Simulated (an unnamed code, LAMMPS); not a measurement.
# Liquid propylene carbonate at 300 K (117 atoms) in motion, part 2 of 3

How do the atoms of liquid propylene carbonate at 300 K (117 atoms) move, and what local order do they keep?

unnamed code; Kohn-Sham DFT, PBE+D4, PAW (set soft_2), plane waves.

The cell: 36 C, 27 O and 54 H. The network of contacts between molecules at the start is that of the classical potential that made the cell. The density was typed from a rule of thumb and may lie off the real one at this temperature. Only the Γ point is sampled, in a cell whose shortest periodic width is 11 Å.

So far. Step 3 (Single point at the start): The r.m.s. force component of 0.97 eV/Å sets the starting point.

## 4. Dynamics at 300 K

A Nosé–Hoover thermostat steers the temperature while disturbing the dynamics little. The time step is 0.5 fs, short enough for the stretching of bonds to hydrogen.

Input file input.yaml:

```yaml
crystal:
  lattice:
    - [10.83035, 0.0, 0.0]
    - [0.0, 10.83035, 0.0]
    - [0.0, 0.0, 10.83035]
  atoms:
    [... the 117 atom lines of step 3 ...]
kpoints:
  mp_grid: { grid: [1, 1, 1] }
hamiltonian:
  xc: pbe
  dispersion: d4
scf:
  occupations: { method: gaussian, width: 0.05 }
output:
  forces: true
md:
  timestep: 0.5
  n_steps: 400
  ensemble: nvt_nose_hoover
  temperature: 300
  initial_velocities: maxwell_boltzmann
  seed: 7136
```

Launch:

```sh
> dft run input.yaml --threads 4 --pin off --max-ram 8192MiB --backend cpu --events-out ev --progress --plain --runs-dir out
```

Numbers of over 12 decimals in the logs are rounded to 6 here.

Output:

```text
Warning: md: disabling space-group detection — thermal motion breaks the input geometry's symmetry, so no spatial operation reduces the k-mesh or symmetrises the density; time reversal is kept, so that k and −k are solved as one point where they differ and the mesh holds both, and exact exchange and, on two spinor components, a DFT+U term hold to it where the run has them: [...]
[...]
Crystal: 117 atoms, lattice volume = 1270.362 Å³
Basis set: ecut = 420 eV, 24837 PW (Γ), exchange–correlation on 150×150×150 points (8 copies of the dense FFT grid, shifted against one another)
Bands: 297, of which v1, the nominal top of the filled ones, is band 180 counted from 1 (179 counted from 0)
Symmetry: 1 space group operations
k-points: 1
[...]
SCF iter   1: F=—  HF=-25205.508702 eV  |F-HF|=—  |Δ(HF+E_count)|=         —  Δρ=5.57e-3  dr2=3.66e-1  ethr=1.77e-3  ⟨swp⟩=6.0  Hψ=1346  notcnv=0  defer=19
[...]
SCF iter  10: F=-25205.453521 eV  HF=-25205.453521 eV  |F-HF|=2.77e-9  |Δ(HF+E_count)|=   6.55e-8  Δρ=1.77e-6  dr2=3.58e-8  ethr=2.78e-11  ⟨swp⟩=4.0  Hψ=794  notcnv=0
SCF 1 converged in 10 iterations: F = -25205.453521 eV  dr2 = 3.58e-8
[...]
md step     0: t =     0.00 fs  T =   300.0 K  F+E_penalty+E_count = -25205.45352135 eV  E_kin = 4.498248 eV  conserved = -25200.95527339 eV  (10 SCF iters)
[... from here on, the SCF cycles and remarks between the steps are left out ...]
md step     1: t =     0.50 fs  T =   304.7 K  F+E_penalty+E_count = -25205.52544257 eV  E_kin = 4.568290 eV  conserved = -25200.95715220 eV  (8 SCF iters, 3 dispersion substeps)
md step     2: t =     1.00 fs  T =   308.8 K  F+E_penalty+E_count = -25205.58834679 eV  E_kin = 4.629969 eV  conserved = -25200.95837322 eV  (8 SCF iters, 3 dispersion substeps)
md step     3: t =     1.50 fs  T =   311.0 K  F+E_penalty+E_count = -25205.62115099 eV  E_kin = 4.662448 eV  conserved = -25200.95868842 eV  (8 SCF iters, 3 dispersion substeps)
md step     4: t =     2.00 fs  T =   310.7 K  F+E_penalty+E_count = -25205.61696755 eV  E_kin = 4.658782 eV  conserved = -25200.95815117 eV  (8 SCF iters, 3 dispersion substeps)
md step     5: t =     2.50 fs  T =   308.5 K  F+E_penalty+E_count = -25205.58280457 eV  E_kin = 4.625815 eV  conserved = -25200.95692901 eV  (5 SCF iters, 3 dispersion substeps)
md step     6: t =     3.00 fs  T =   305.6 K  F+E_penalty+E_count = -25205.53705766 eV  E_kin = 4.581727 eV  conserved = -25200.95523661 eV  (4 SCF iters, 3 dispersion substeps)
md step     7: t =     3.50 fs  T =   303.6 K  F+E_penalty+E_count = -25205.50579769 eV  E_kin = 4.552234 eV  conserved = -25200.95343265 eV  (4 SCF iters, 3 dispersion substeps)
md step     8: t =     4.00 fs  T =   304.4 K  F+E_penalty+E_count = -25205.51671063 eV  E_kin = 4.564453 eV  conserved = -25200.95208598 eV  (3 SCF iters, 3 dispersion substeps)
md step     9: t =     4.50 fs  T =   309.3 K  F+E_penalty+E_count = -25205.59014391 eV  E_kin = 4.638137 eV  conserved = -25200.95179090 eV  (4 SCF iters, 3 dispersion substeps)
md step    10: t =     5.00 fs  T =   318.6 K  F+E_penalty+E_count = -25205.73012489 eV  E_kin = 4.777058 eV  conserved = -25200.95279777 eV  (8 SCF iters, 3 dispersion substeps)
md step    11: t =     5.50 fs  T =   331.2 K  F+E_penalty+E_count = -25205.92066495 eV  E_kin = 4.965527 eV  conserved = -25200.95479798 eV  (4 SCF iters, 3 dispersion substeps)
md step    12: t =     6.00 fs  T =   345.0 K  F+E_penalty+E_count = -25206.13049784 eV  E_kin = 5.172972 eV  conserved = -25200.95708647 eV  (4 SCF iters, 3 dispersion substeps)
md step    13: t =     6.50 fs  T =   357.8 K  F+E_penalty+E_count = -25206.32377244 eV  E_kin = 5.364207 eV  conserved = -25200.95898219 eV  (4 SCF iters, 3 dispersion substeps)
md step    14: t =     7.00 fs  T =   367.5 K  F+E_penalty+E_count = -25206.47059248 eV  E_kin = 5.509688 eV  conserved = -25200.96012170 eV  (4 SCF iters, 3 dispersion substeps)
md step    15: t =     7.50 fs  T =   372.9 K  F+E_penalty+E_count = -25206.55319121 eV  E_kin = 5.591741 eV  conserved = -25200.96040121 eV  (4 SCF iters, 3 dispersion substeps)
md step    16: t =     8.00 fs  T =   373.9 K  F+E_penalty+E_count = -25206.56811877 eV  E_kin = 5.606942 eV  conserved = -25200.95979164 eV  (4 SCF iters, 3 dispersion substeps)
md step    17: t =     8.50 fs  T =   371.2 K  F+E_penalty+E_count = -25206.52667732 eV  E_kin = 5.566547 eV  conserved = -25200.95834157 eV  (4 SCF iters, 3 dispersion substeps)
md step    18: t =     9.00 fs  T =   366.5 K  F+E_penalty+E_count = -25206.45360829 eV  E_kin = 5.495002 eV  conserved = -25200.95635197 eV  (4 SCF iters, 3 dispersion substeps)
md step    19: t =     9.50 fs  T =   361.8 K  F+E_penalty+E_count = -25206.38175310 eV  E_kin = 5.424517 eV  conserved = -25200.95446226 eV  (4 SCF iters, 3 dispersion substeps)
md step    20: t =    10.00 fs  T =   359.1 K  F+E_penalty+E_count = -25206.34171456 eV  E_kin = 5.384906 eV  conserved = -25200.95346352 eV  (8 SCF iters, 3 dispersion substeps)
md step    21: t =    10.50 fs  T =   359.6 K  F+E_penalty+E_count = -25206.34958724 eV  E_kin = 5.391755 eV  conserved = -25200.95386428 eV  (4 SCF iters, 3 dispersion substeps)
md step    22: t =    11.00 fs  T =   362.8 K  F+E_penalty+E_count = -25206.39931675 eV  E_kin = 5.439178 eV  conserved = -25200.95549043 eV  (4 SCF iters, 3 dispersion substeps)
md step    23: t =    11.50 fs  T =   367.0 K  F+E_penalty+E_count = -25206.46536807 eV  E_kin = 5.502425 eV  conserved = -25200.95754972 eV  (5 SCF iters, 3 dispersion substeps)
md step    24: t =    12.00 fs  T =   370.1 K  F+E_penalty+E_count = -25206.51458577 eV  E_kin = 5.549192 eV  conserved = -25200.95918496 eV  (4 SCF iters, 3 dispersion substeps)
[...]
md step   393: t =   196.50 fs  T =   303.0 K  F+E_penalty+E_count = -25206.88653767 eV  E_kin = 4.543310 eV  conserved = -25200.95856842 eV  (5 SCF iters, 3 dispersion substeps)
md step   394: t =   197.00 fs  T =   298.2 K  F+E_penalty+E_count = -25206.81509846 eV  E_kin = 4.471789 eV  conserved = -25200.95697015 eV  (4 SCF iters, 3 dispersion substeps)
md step   395: t =   197.50 fs  T =   295.9 K  F+E_penalty+E_count = -25206.78065365 eV  E_kin = 4.436232 eV  conserved = -25200.95642823 eV  (4 SCF iters, 3 dispersion substeps)
md step   396: t =   198.00 fs  T =   296.5 K  F+E_penalty+E_count = -25206.79187620 eV  E_kin = 4.445053 eV  conserved = -25200.95718950 eV  (4 SCF iters, 3 dispersion substeps)
md step   397: t =   198.50 fs  T =   299.3 K  F+E_penalty+E_count = -25206.83741748 eV  E_kin = 4.487237 eV  conserved = -25200.95890311 eV  (4 SCF iters, 3 dispersion substeps)
md step   398: t =   199.00 fs  T =   302.6 K  F+E_penalty+E_count = -25206.89127132 eV  E_kin = 4.537539 eV  conserved = -25200.96080035 eV  (4 SCF iters, 3 dispersion substeps)
md step   399: t =   199.50 fs  T =   304.6 K  F+E_penalty+E_count = -25206.92451398 eV  E_kin = 4.567864 eV  conserved = -25200.96205096 eV  (4 SCF iters, 3 dispersion substeps)
md step   400: t =   200.00 fs  T =   304.1 K  F+E_penalty+E_count = -25206.91796880 eV  E_kin = 4.559558 eV  conserved = -25200.96214275 eV  (8 SCF iters, 3 dispersion substeps)
SCF converged after 8 iterations
Free energy (F): -25206.917969 eV
[...]
Internal energy: -25206.917969 eV  (E = F + TS)
E sigma→0 (E₀):  -25206.917969 eV
Fermi energy:    1.514933 eV
[...]
--- Forces (eV/Å), atoms counted from 1 ---
  atom   1  C     -0.16110235    -1.28585243    -0.32878173
  atom   2  C     -0.71017584     1.21489621     1.99640570
  atom   3  C     -0.09553522    -1.07039555    -0.47410395
  atom   4  O      0.51577389     0.73262175    -0.32428642
  atom   5  C     -1.15258644    -0.05581408    -0.56267002
  atom   6  O      0.90324728     0.05778187    -0.35961012
  atom   7  O      1.08455772     0.17682675    -0.96726480
  atom   8  H      0.24814963    -0.16376116     0.25126235
  atom   9  H     -0.13500848    -0.05053234    -0.50675211
  atom  10  H      0.49643209     0.44904958     0.18309016
  atom  11  H     -0.12351765     0.00935271    -0.16071840
  atom  12  H      0.53327662    -0.56712530     0.97254239
  atom  13  H     -1.47724485     0.44010380     0.28983245
  atom  14  C      1.09482970    -0.55083645    -0.78104782
[...]
atom 116  H     -0.42670171    -0.77043433     0.80193744
  atom 117  H     -0.50239561     0.10014347    -0.43521499
  max |Σ_I F_I| component: 1.69e-4 eV/Å
--- MD trajectory: 400 steps, t = 0.0 → 200.0 fs ---
  final state: T = 304.1 K   F+E_penalty+E_count = -25206.91796880 eV   E_kin = 4.559558 eV
  conserved energy: peak-to-peak 1.167e-2 eV (9.977e-5 eV/atom) over 200.0 fs
```

It took 41 min on 4 threads of Arm Neoverse V2, shared host; peak memory 1.5 GiB; 2.7 h of CPU time.

The program notes that it switched symmetry off.

The trajectory, sampled:

```tsv
time (fs)	T (K)	potential (meV/atom)	conserved (meV/atom)
0.0	300	0.0	0.00
13.5	359	-7.7	-0.03
26.5	343	-5.9	0.01
40.0	370	-9.9	-0.02
53.5	342	-7.3	0.01
66.5	326	-6.5	-0.01
80.0	343	-10.1	-0.03
93.5	335	-10.6	-0.01
106.5	338	-12.4	-0.05
120.0	302	-8.8	-0.01
133.5	344	-15.1	-0.06
146.5	303	-10.6	-0.03
160.0	301	-10.8	-0.02
173.5	299	-11.1	-0.04
186.5	296	-11.1	-0.01
200.0	304	-12.5	-0.06
```

Mean square displacement from the first frame to the last: C 0.36 Å², O 0.47 Å², H 0.89 Å².

Table of mean square displacement by time lag:

```tsv
time lag (fs)	C (Å²)	H (Å²)	O (Å²)
0.5	1.9e-5	1.9e-4	1.4e-5
4.5	0.00143	0.0129	0.00108
8.5	0.00439	0.0323	0.00355
12.5	0.00785	0.0513	0.00688
21.0	0.0140	0.0724	0.0149
25.0	0.0166	0.0852	0.0190
29.5	0.0199	0.109	0.0238
33.5	0.0235	0.134	0.0288
37.5	0.0279	0.162	0.0345
41.5	0.0328	0.183	0.0409
46.0	0.0388	0.203	0.0490
54.0	0.0500	0.245	0.0642
58.5	0.0571	0.272	0.0733
62.5	0.0637	0.291	0.0818
66.5	0.0705	0.305	0.0907
70.5	0.0775	0.320	0.0999
75.0	0.0857	0.337	0.111
79.0	0.0934	0.355	0.121
87.5	0.110	0.390	0.142
91.5	0.119	0.405	0.153
95.5	0.127	0.420	0.163
100.0	0.138	0.439	0.177
```

The drift taken off is the plain mean over atoms, not the centre of mass, so with hydrogen in the cell the heavy atoms' values at short lags are too large.

Over the second half of 200 fs the temperature averages 313 K with swings of 18 K r.m.s. The conserved energy stays within 0.100 meV/atom, peak to peak. From first frame to last H has the largest mean square displacement, 0.89 Å² at the end; the farthest move is 2.39 Å. The run spans 0.20 ps, too short for its means to be equilibrium values.

## 5. Local order late in the run

The g(r) is a mean over the second half; what follows it is taken at the last frame.

Bonds before and after, by the cutoffs listed below:

```tsv
pair	bonds before	bonds after	mean before (Å)	mean after (Å)	spread before (Å)	spread after (Å)
H-C	54	54	1.097	1.097	0.029	0.024
C-C	18	18	1.505	1.524	0.021	0.029
C-O	45	45	1.356	1.356	0.075	0.094
```

Density 1.20 g/cm³, 10.86 Å³ an atom.

Mean of 14 frames. g(r), total and by pair (bins of 0.2 Å):

```tsv
r (Å)	total	H-H	H-C	H-O	C-C	C-O	O-O
1.00	1.76	0.00	6.20	0.00	0.00	0.00	0.00
1.20	2.02	0.00	5.45	0.00	0.00	3.33	0.00
1.40	1.35	0.00	0.00	0.00	1.31	8.61	0.00
1.60	0.61	0.30	0.00	0.00	4.69	0.73	0.00
1.80	0.77	3.59	0.00	0.01	0.00	0.00	0.00
2.00	0.47	0.15	0.41	1.53	0.00	0.00	0.00
2.20	1.62	0.52	2.94	0.81	1.46	0.26	6.28
2.40	0.90	1.19	0.15	0.55	1.34	2.12	1.07
2.60	0.73	1.30	0.35	1.21	0.88	0.09	0.00
2.80	0.71	1.01	0.75	1.25	0.03	0.09	0.00
3.00	0.87	1.12	1.09	1.26	0.08	0.25	0.15
3.20	0.85	0.82	0.93	1.44	0.20	0.62	0.00
3.40	1.05	0.76	1.09	1.21	0.48	1.75	0.50
3.60	0.97	0.95	1.15	1.01	0.44	1.11	0.46
3.80	0.92	0.98	0.99	0.97	0.77	0.65	1.07
4.00	0.93	0.87	0.92	1.20	0.88	0.73	0.68
4.20	1.00	0.83	0.90	1.32	0.99	0.97	0.91
4.40	0.99	0.86	0.88	0.98	1.22	1.12	1.35
4.60	1.00	0.93	0.96	0.87	1.22	1.14	1.14
4.80	1.00	0.87	1.01	0.97	1.16	1.06	1.16
5.00	1.07	0.99	1.08	1.11	1.19	1.19	0.68
5.20	1.03	1.06	0.99	1.04	1.13	0.99	1.03
```

Bonds by pair of elements; cutoffs follow the first minimum of g(r), held within bounds set by covalent radii, and pairs that aren't listed don't count as bonded:

```tsv
pair A-B	cutoff (Å)	bonds	mean length (Å)	spread (Å)	shortest (Å)	B about A	A about B
H-C	1.34	54	1.10	0.024	1.05	1	1.5
C-C	1.85	18	1.52	0.029	1.48	1	1
C-O	1.73	45	1.36	0.094	1.17	1.25	1.67
```

How many atoms have how many bonded neighbours:

```tsv
element	mean	1	2	3	4
C	3.75	0	0	9	27
H	1	54	0	0	0
O	1.67	9	18	0	0
```

Bond angles, per cent of each kind in bins of 5°:

```tsv
angle (°)	C-C-H	H-C-H	H-C-O	C-C-O	O-C-O
95–100	1.6	2.8	3.7	0.0	0.0
100–105	7.9	13.9	22.2	44.4	0.0
105–110	33.3	41.7	48.1	37.0	14.8
110–115	41.3	36.1	25.9	14.8	18.5
115–120	15.9	5.6	0.0	3.7	3.7
120–125	0.0	0.0	0.0	0.0	25.9
125–130	0.0	0.0	0.0	0.0	37.0
```

Bond angles (no mean is given where the spread exceeds 20°):

```tsv
angle	count	mean (°)	spread (°)
C-C-H	63	111	4.3
H-C-H	36	109	4.1
H-C-O	27	107	4.2
C-C-O	27	106	4.1
O-C-O	27	120	7.3
```

Bond length by coordination (bonds to H left out):

```tsv
element	coordination	atoms	mean bond length (Å)
C	3	9	1.31
C	4	27	1.49
O	1	9	1.19
O	2	18	1.40
```

Rings of the network by King's shortest-path rule, up to 12 atoms, one path for each pair of neighbours; H, halogens, alkali and alkaline-earth atoms are left out, and the last column divides by all other atoms, bonded or not:

```tsv
ring size (atoms)	rings	per network atom
5	9	0.143
```

With the cutoffs above, 75 % of C atoms have 4, all H atoms have 1 and 67 % of O atoms have 2 bonded neighbours. The C-C-H angle averages 111° with a spread of 4°. All rings counted have 5 atoms.

(Continued in part 3 of 3.)

[Logs are printed without paths, hosts, clocks, repeated set-up lines and the standing remarks that a program may print on its own settings, such as how far it seeks lower states.]

[Hosts, paths, dates, database ids (printed as entryN), source tags and the programs' standing remarks are cut or masked in the printed files.]
